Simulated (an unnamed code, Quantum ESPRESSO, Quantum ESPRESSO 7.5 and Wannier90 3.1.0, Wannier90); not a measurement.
## straight Al chain, spacing 2.40 Å: Wannier functions and conductance

How many channels does the wire offer, and does a small Wannier basis get them right? The wire: straight Al chain, spacing 2.40 Å.

Method: plane-wave DFT, PBE, PseudoDojo norm-conserving pseudopotentials (cross-check by the unnamed code with PAW datasets), in Quantum ESPRESSO 7.5 and Wannier90 3.1.0.

**1. Starting point**

The cell holds 1 atom: 1 Al. Cell: a = 8.000 Å, b = 8.000 Å, c = 2.400 Å, α = 90.0°, β = 90.0°, γ = 90.0°. Vacuum lies along a and b. The structure's axis is c.

**2. Self-consistent run**

scf.in

```
&control
  prefix = 'scf'
  outdir = './out'
  pseudo_dir = './pseudo'
  calculation = 'scf'
  tprnfor = .true.
/
&system
  ibrav = 0
  nat = 1
  ntyp = 1
  ecutwfc = 32
  ecutrho = 128
  occupations = 'smearing'
  smearing = 'mv'
  degauss = 0.005
/
&electrons
  conv_thr = 1e-07
  mixing_beta = 0.4
  electron_maxstep = 120
  mixing_mode = 'local-TF'
/
ATOMIC_SPECIES
  Al  26.9815  Al.dojo-sr-pbe-0.4.1-standard.upf
CELL_PARAMETERS angstrom
  8.00000000000000 0.00000000000000 0.00000000000000
  0.00000000000000 8.00000000000000 0.00000000000000
  0.00000000000000 0.00000000000000 2.40000000000000
ATOMIC_POSITIONS crystal
  Al  0.000000000000 0.000000000000 0.000000000000
K_POINTS automatic
  1 1 32 0 0 0
```

Command:

```
$ OMP_NUM_THREADS=1 mpirun -n 2 pw.x -nk 2 -in scf.in > scf.out
```

The program printed:

```text
Program PWSCF v.7.5 starts
[citation notice left out]

     Parallel version (MPI & OpenMP), running on       2 processor cores
     Number of MPI processes:                 2
     Threads/MPI process:                     1

     MPI processes distributed on     1 nodes
[...]
Current dimensions of program PWSCF are:
     Max number of different atomic species (ntypx) = 10
     Max number of k-points (npk) =  40000
     Max angular momentum in pseudopotentials (lmaxx) =  4
     Message from routine setup:
     using ibrav=0 with symmetry is DISCOURAGED, use correct ibrav instead

     K-points division:     npool     =       2
     Subspace diagonalization in iterative solution of the eigenvalue problem:
     a serial algorithm will be used

     G-vector sticks info
     --------------------
     sticks:   dense  smooth     PW     G-vecs:    dense   smooth      PW
     Sum        2337    2337    741                25369    25369    4517

     Using Slab Decomposition

     bravais-lattice index     =            0
     lattice parameter (alat)  =      15.1178  a.u.
     unit-cell volume          =    1036.5442 (a.u.)^3
     number of atoms/cell      =            1
     number of atomic types    =            1
     number of electrons       =         3.00
     number of Kohn-Sham states=            6
     kinetic-energy cutoff     =      32.0000  Ry
     charge density cutoff     =     128.0000  Ry
     scf convergence threshold =      1.0E-07
     mixing beta               =       0.4000
     number of iterations used =            8  local-TF  mixing
     Exchange-correlation= PBE
                           (   1   4   3   4   0   0   0)

     celldm(1)=  15.117809  celldm(2)=   0.000000  celldm(3)=   0.000000
     celldm(4)=   0.000000  celldm(5)=   0.000000  celldm(6)=   0.000000

     crystal axes: (cart. coord. in units of alat)
               a(1) = (   1.000000   0.000000   0.000000 )
               a(2) = (   0.000000   1.000000   0.000000 )
               a(3) = (   0.000000   0.000000   0.300000 )

     reciprocal axes: (cart. coord. in units 2 pi/alat)
               b(1) = (  1.000000  0.000000  0.000000 )
               b(2) = (  0.000000  1.000000  0.000000 )
               b(3) = (  0.000000  0.000000  3.333333 )

     PseudoPot. # 1 for Al read from file:
     ./pseudo/Al.dojo-sr-pbe-0.4.1-standard.upf
     Pseudo is Norm-conserving + core correction, Zval =  3.0
     Generated using ONCVPSP code by D. R. Hamann
     Using radial grid of 1876 points,  6 beta functions with:
                l(1) =   0
                l(2) =   0
                l(3) =   1
                l(4) =   1
                l(5) =   2
                l(6) =   2

     atomic species   valence    mass     pseudopotential
     Al                3.00    26.98150     Al( 1.00)

     16 Sym. Ops., with inversion, found

   Cartesian axes

     site n.     atom                  positions (alat units)
         1        Al     tau(   1) = (   0.0000000   0.0000000   0.0000000  )

     number of k points=    17  Marzari-Vanderbilt smearing, width (Ry)=  0.0050
                       cart. coord. in units 2pi/alat
        k(    1) = (   0.0000000   0.0000000   0.0000000), wk =   0.0625000
        k(    2) = (   0.0000000   0.0000000   0.1041667), wk =   0.1250000
        k(    3) = (   0.0000000   0.0000000   0.2083333), wk =   0.1250000
        k(    4) = (   0.0000000   0.0000000   0.3125000), wk =   0.1250000
        k(    5) = (   0.0000000   0.0000000   0.4166667), wk =   0.1250000
        k(    6) = (   0.0000000   0.0000000   0.5208333), wk =   0.1250000
        k(    7) = (   0.0000000   0.0000000   0.6250000), wk =   0.1250000
        k(    8) = (   0.0000000   0.0000000   0.7291667), wk =   0.1250000
        k(    9) = (   0.0000000   0.0000000   0.8333333), wk =   0.1250000
        k(   10) = (   0.0000000   0.0000000   0.9375000), wk =   0.1250000
[...]
k(   17) = (   0.0000000   0.0000000  -1.6666667), wk =   0.0625000

     Dense  grid:    25369 G-vectors     FFT dimensions: (  60,  60,  18)

     Estimated max dynamical RAM per process >      30.62 MB

     Estimated total dynamical RAM >      55.06 MB

     Initial potential from superposition of free atoms

     starting charge       2.9976, renormalised to       3.0000

     negative rho (up, down):  7.532E-07 0.000E+00
     Starting wfcs are    4 randomized atomic wfcs +    2 random wfcs

     total cpu time spent up to now is        0.4 secs

     per-process dynamical memory:    19.0 Mb

     Self-consistent Calculation

     iteration #  1     ecut=    32.00 Ry     beta= 0.40
     Davidson diagonalization with overlap
     ethr =  1.00E-02,  avg # of iterations =  7.9

     total cpu time spent up to now is        1.3 secs

     total energy              =      -4.49833614 Ry
     estimated scf accuracy    <       0.03243391 Ry

     iteration #  2     ecut=    32.00 Ry     beta= 0.40
[...]
total energy              =      -4.49095790 Ry
     estimated scf accuracy    <       0.01884492 Ry

     iteration #  3     ecut=    32.00 Ry     beta= 0.40
[...]
total energy              =      -4.49287410 Ry
     estimated scf accuracy    <       0.00111763 Ry

     iteration #  4     ecut=    32.00 Ry     beta= 0.40
[...]
total energy              =      -4.49246109 Ry
     estimated scf accuracy    <       0.00091651 Ry

     iteration #  5     ecut=    32.00 Ry     beta= 0.40
[...]
total energy              =      -4.49262050 Ry
     estimated scf accuracy    <       0.00002461 Ry

     iteration #  6     ecut=    32.00 Ry     beta= 0.40
[...]
c_bands:  1 eigenvalues not converged
[...]
total energy              =      -4.49263189 Ry
     estimated scf accuracy    <       0.00000218 Ry

     iteration #  7     ecut=    32.00 Ry     beta= 0.40
[...]
negative rho (up, down):  1.258E-06 0.000E+00

[...]
total energy              =      -4.49263314 Ry
     estimated scf accuracy    <       0.00000056 Ry

     iteration #  8     ecut=    32.00 Ry     beta= 0.40
[...]
End of self-consistent calculation

          k = 0.0000 0.0000 0.0000 (  3169 PWs)   bands (ev):

    -9.1691  -3.1580  -3.1580   0.1200   1.2585   2.2462

          k = 0.0000 0.0000 0.1042 (  3161 PWs)   bands (ev):

    -9.1444  -3.1342  -3.1342   0.1446   1.2840   2.2717

          k = 0.0000 0.0000 0.2083 (  3145 PWs)   bands (ev):

    -9.0704  -3.0627  -3.0627   0.2186   1.3603   2.3476

          k = 0.0000 0.0000 0.3125 (  3140 PWs)   bands (ev):

    -8.9472  -2.9436  -2.9436   0.3412   1.4874   2.4744

          k = 0.0000 0.0000 0.4167 (  3172 PWs)   bands (ev):

    -8.7753  -2.7771  -2.7771   0.5119   1.6653   2.6516

          k = 0.0000 0.0000 0.5208 (  3164 PWs)   bands (ev):

    -8.5550  -2.5628  -2.5628   0.7291   1.8941   2.8795

[...]
the Fermi energy is    -2.7683 ev

!    total energy              =      -4.49263319 Ry
     estimated scf accuracy    <       0.00000005 Ry
     smearing contrib. (-TS)   =      -0.00017819 Ry
     internal energy E=F+TS    =      -4.49245500 Ry

     The total energy is F=E-TS. E is the sum of the following terms:
     one-electron contribution =      -3.91153326 Ry
     hartree contribution      =       2.25383595 Ry
     xc contribution           =      -1.95172633 Ry
     ewald contribution        =      -0.88303136 Ry

     convergence has been achieved in   8 iterations

     Forces acting on atoms (cartesian axes, Ry/au):

     atom    1 type  1   force =     0.00000000    0.00000000    0.00000000

     Total force =     0.000000     Total SCF correction =     0.000000

[...]
=------------------------------------------------------------------------------=
   JOB DONE.
=------------------------------------------------------------------------------=
```

Wall time 6 s (2 MPI ranks of Arm Neoverse N1, shared host); peak memory 0.12 GiB; 12 s of CPU time.

Read from the output:

| Item | Value |
| --- | --- |
| free energy | -61.1254 eV |
| Fermi energy | -2.768 eV |

The program's own clock; routines nest. Time by routine:

```tsv
routine	wall time (s)	calls
PWSCF	5.41	1
electrons	4.94	1
c_bands	3.12	8
cegterg	2.9	72
h_psi	2.7	398
fftw	2.61	3178
vloc_psi	2.49	398
mix_rho	1.01	8
ffts	0.55	427
sum_band	0.51	8
init_run	0.34	1
v_of_rho	0.3	9
fft	0.15	100
init_us_2	0.14	162
```

The run needed 8 iterations to bring the estimated error under 1e-07 Ry.

**3. Full uniform mesh without symmetry**

Wannier90 needs the states on a whole uniform mesh, listed point by point, without symmetry.

nscf.in

```
&control
  prefix = 'nscf'
  outdir = './out'
  pseudo_dir = './pseudo'
  calculation = 'nscf'
/
&system
  ibrav = 0
  nat = 1
  ntyp = 1
  ecutwfc = 32
  ecutrho = 128
  occupations = 'smearing'
  smearing = 'mv'
  degauss = 0.005
  nosym = .true.
  noinv = .true.
  nbnd = 11
/
&electrons
  conv_thr = 1e-09
  mixing_beta = 0.4
  electron_maxstep = 120
  mixing_mode = 'local-TF'
  diago_full_acc = .true.
/
ATOMIC_SPECIES
  Al  26.9815  Al.dojo-sr-pbe-0.4.1-standard.upf
CELL_PARAMETERS angstrom
  8.00000000000000 0.00000000000000 0.00000000000000
  0.00000000000000 8.00000000000000 0.00000000000000
  0.00000000000000 0.00000000000000 2.40000000000000
ATOMIC_POSITIONS crystal
  Al  0.000000000000 0.000000000000 0.000000000000
K_POINTS crystal
16
  0.0000000000 0.0000000000 0.0000000000 0.0625
  0.0000000000 0.0000000000 0.0625000000 0.0625
  0.0000000000 0.0000000000 0.1250000000 0.0625
  0.0000000000 0.0000000000 0.1875000000 0.0625
  0.0000000000 0.0000000000 0.2500000000 0.0625
  0.0000000000 0.0000000000 0.3125000000 0.0625
  0.0000000000 0.0000000000 0.3750000000 0.0625
  0.0000000000 0.0000000000 0.4375000000 0.0625
  0.0000000000 0.0000000000 0.5000000000 0.0625
  0.0000000000 0.0000000000 0.5625000000 0.0625
  0.0000000000 0.0000000000 0.6250000000 0.0625
  0.0000000000 0.0000000000 0.6875000000 0.0625
  0.0000000000 0.0000000000 0.7500000000 0.0625
  0.0000000000 0.0000000000 0.8125000000 0.0625
  0.0000000000 0.0000000000 0.8750000000 0.0625
  0.0000000000 0.0000000000 0.9375000000 0.0625
```

Command:

```
$ cp -r out/scf.save out/nscf.save
$ cp out/scf.xml out/nscf.xml
$ OMP_NUM_THREADS=1 mpirun -n 2 pw.x -nk 1 -in nscf.in > nscf.out
```

The program printed:

```text
[banner, memory and clock lines left out]
Program PWSCF v.7.5 starts
[citation notice left out]

[...]
bravais-lattice index     =            0
     lattice parameter (alat)  =      15.1178  a.u.
     unit-cell volume          =    1036.5442 (a.u.)^3
     number of atoms/cell      =            1
     number of atomic types    =            1
     number of electrons       =         3.00
     number of Kohn-Sham states=           11
     kinetic-energy cutoff     =      32.0000  Ry
     charge density cutoff     =     128.0000  Ry
     Exchange-correlation= PBE
                           (   1   4   3   4   0   0   0)

[...]
PseudoPot. # 1 for Al read from file:
     ./pseudo/Al.dojo-sr-pbe-0.4.1-standard.upf
     Pseudo is Norm-conserving + core correction, Zval =  3.0
     Generated using ONCVPSP code by D. R. Hamann
     Using radial grid of 1876 points,  6 beta functions with:
                l(1) =   0
                l(2) =   0
                l(3) =   1
                l(4) =   1
                l(5) =   2
                l(6) =   2

     atomic species   valence    mass     pseudopotential
     Al                3.00    26.98150     Al( 1.00)

     No symmetry found

[...]
number of k points=    16  Marzari-Vanderbilt smearing, width (Ry)=  0.0050
[...]
Dense  grid:    25369 G-vectors     FFT dimensions: (  60,  60,  18)

     The potential is recalculated from file :
     ./out/nscf.save/charge-density

     Starting wfcs are    4 randomized atomic wfcs +    7 random wfcs

     Band Structure Calculation
     Davidson diagonalization with overlap

     ethr =  3.33E-11,  avg # of iterations = 69.1

     End of band structure calculation

          k = 0.0000 0.0000 0.0000 (  3169 PWs)   bands (ev):

    -9.1718  -3.1597  -3.1597   0.1176   1.2579   2.2455   3.0826   3.0826
     3.4947   5.5823   5.8347

          k = 0.0000 0.0000 0.2083 (  3145 PWs)   bands (ev):

    -9.0730  -3.0644  -3.0644   0.2161   1.3596   2.3468   3.1831   3.1831
     3.5849   5.6827   5.9335

[...]
the Fermi energy is    -2.7693 ev
     (compare with:    -2.7683 eV, computed in scf)

[...]
```

It took 11 s on 2 MPI ranks; peak memory 0.09 GiB; 21 s of CPU time.

Read from the output:

| Property | Result |
| --- | --- |
| Fermi energy | -2.769 eV |

The program's own clock; routines nest. Time by routine:

```tsv
routine	wall time (s)	calls
PWSCF	10.01	1
electrons	9.83	1
c_bands	9.83	1
cegterg	9.57	63
h_psi	8.2	1184
vloc_psi	7.7	1184
fftw	7.06	14088
h_psi:calbec	0.25	1184
calbec	0.24	1184
cdiaghg	0.21	1121
add_vuspsi	0.2	1184
init_run	0.1	1
g_psi	0.08	1105
hinit0	0.06	1
```

[end of part 1 of 5]

[Logs are printed without paths, hosts, clocks, repeated set-up lines and the standing remarks that a program may print on its own settings, such as how far it seeks lower states.]

[Hosts, paths, dates, database ids (printed as entryN), source tags and the programs' standing remarks are cut or masked in the printed files.]

[Maps of the electrostatic potential energy from the unnamed code leave out the sawtooth potential of an applied field or a dipole correction, so their vacuum need not be flat; planar profiles and work functions include it.]
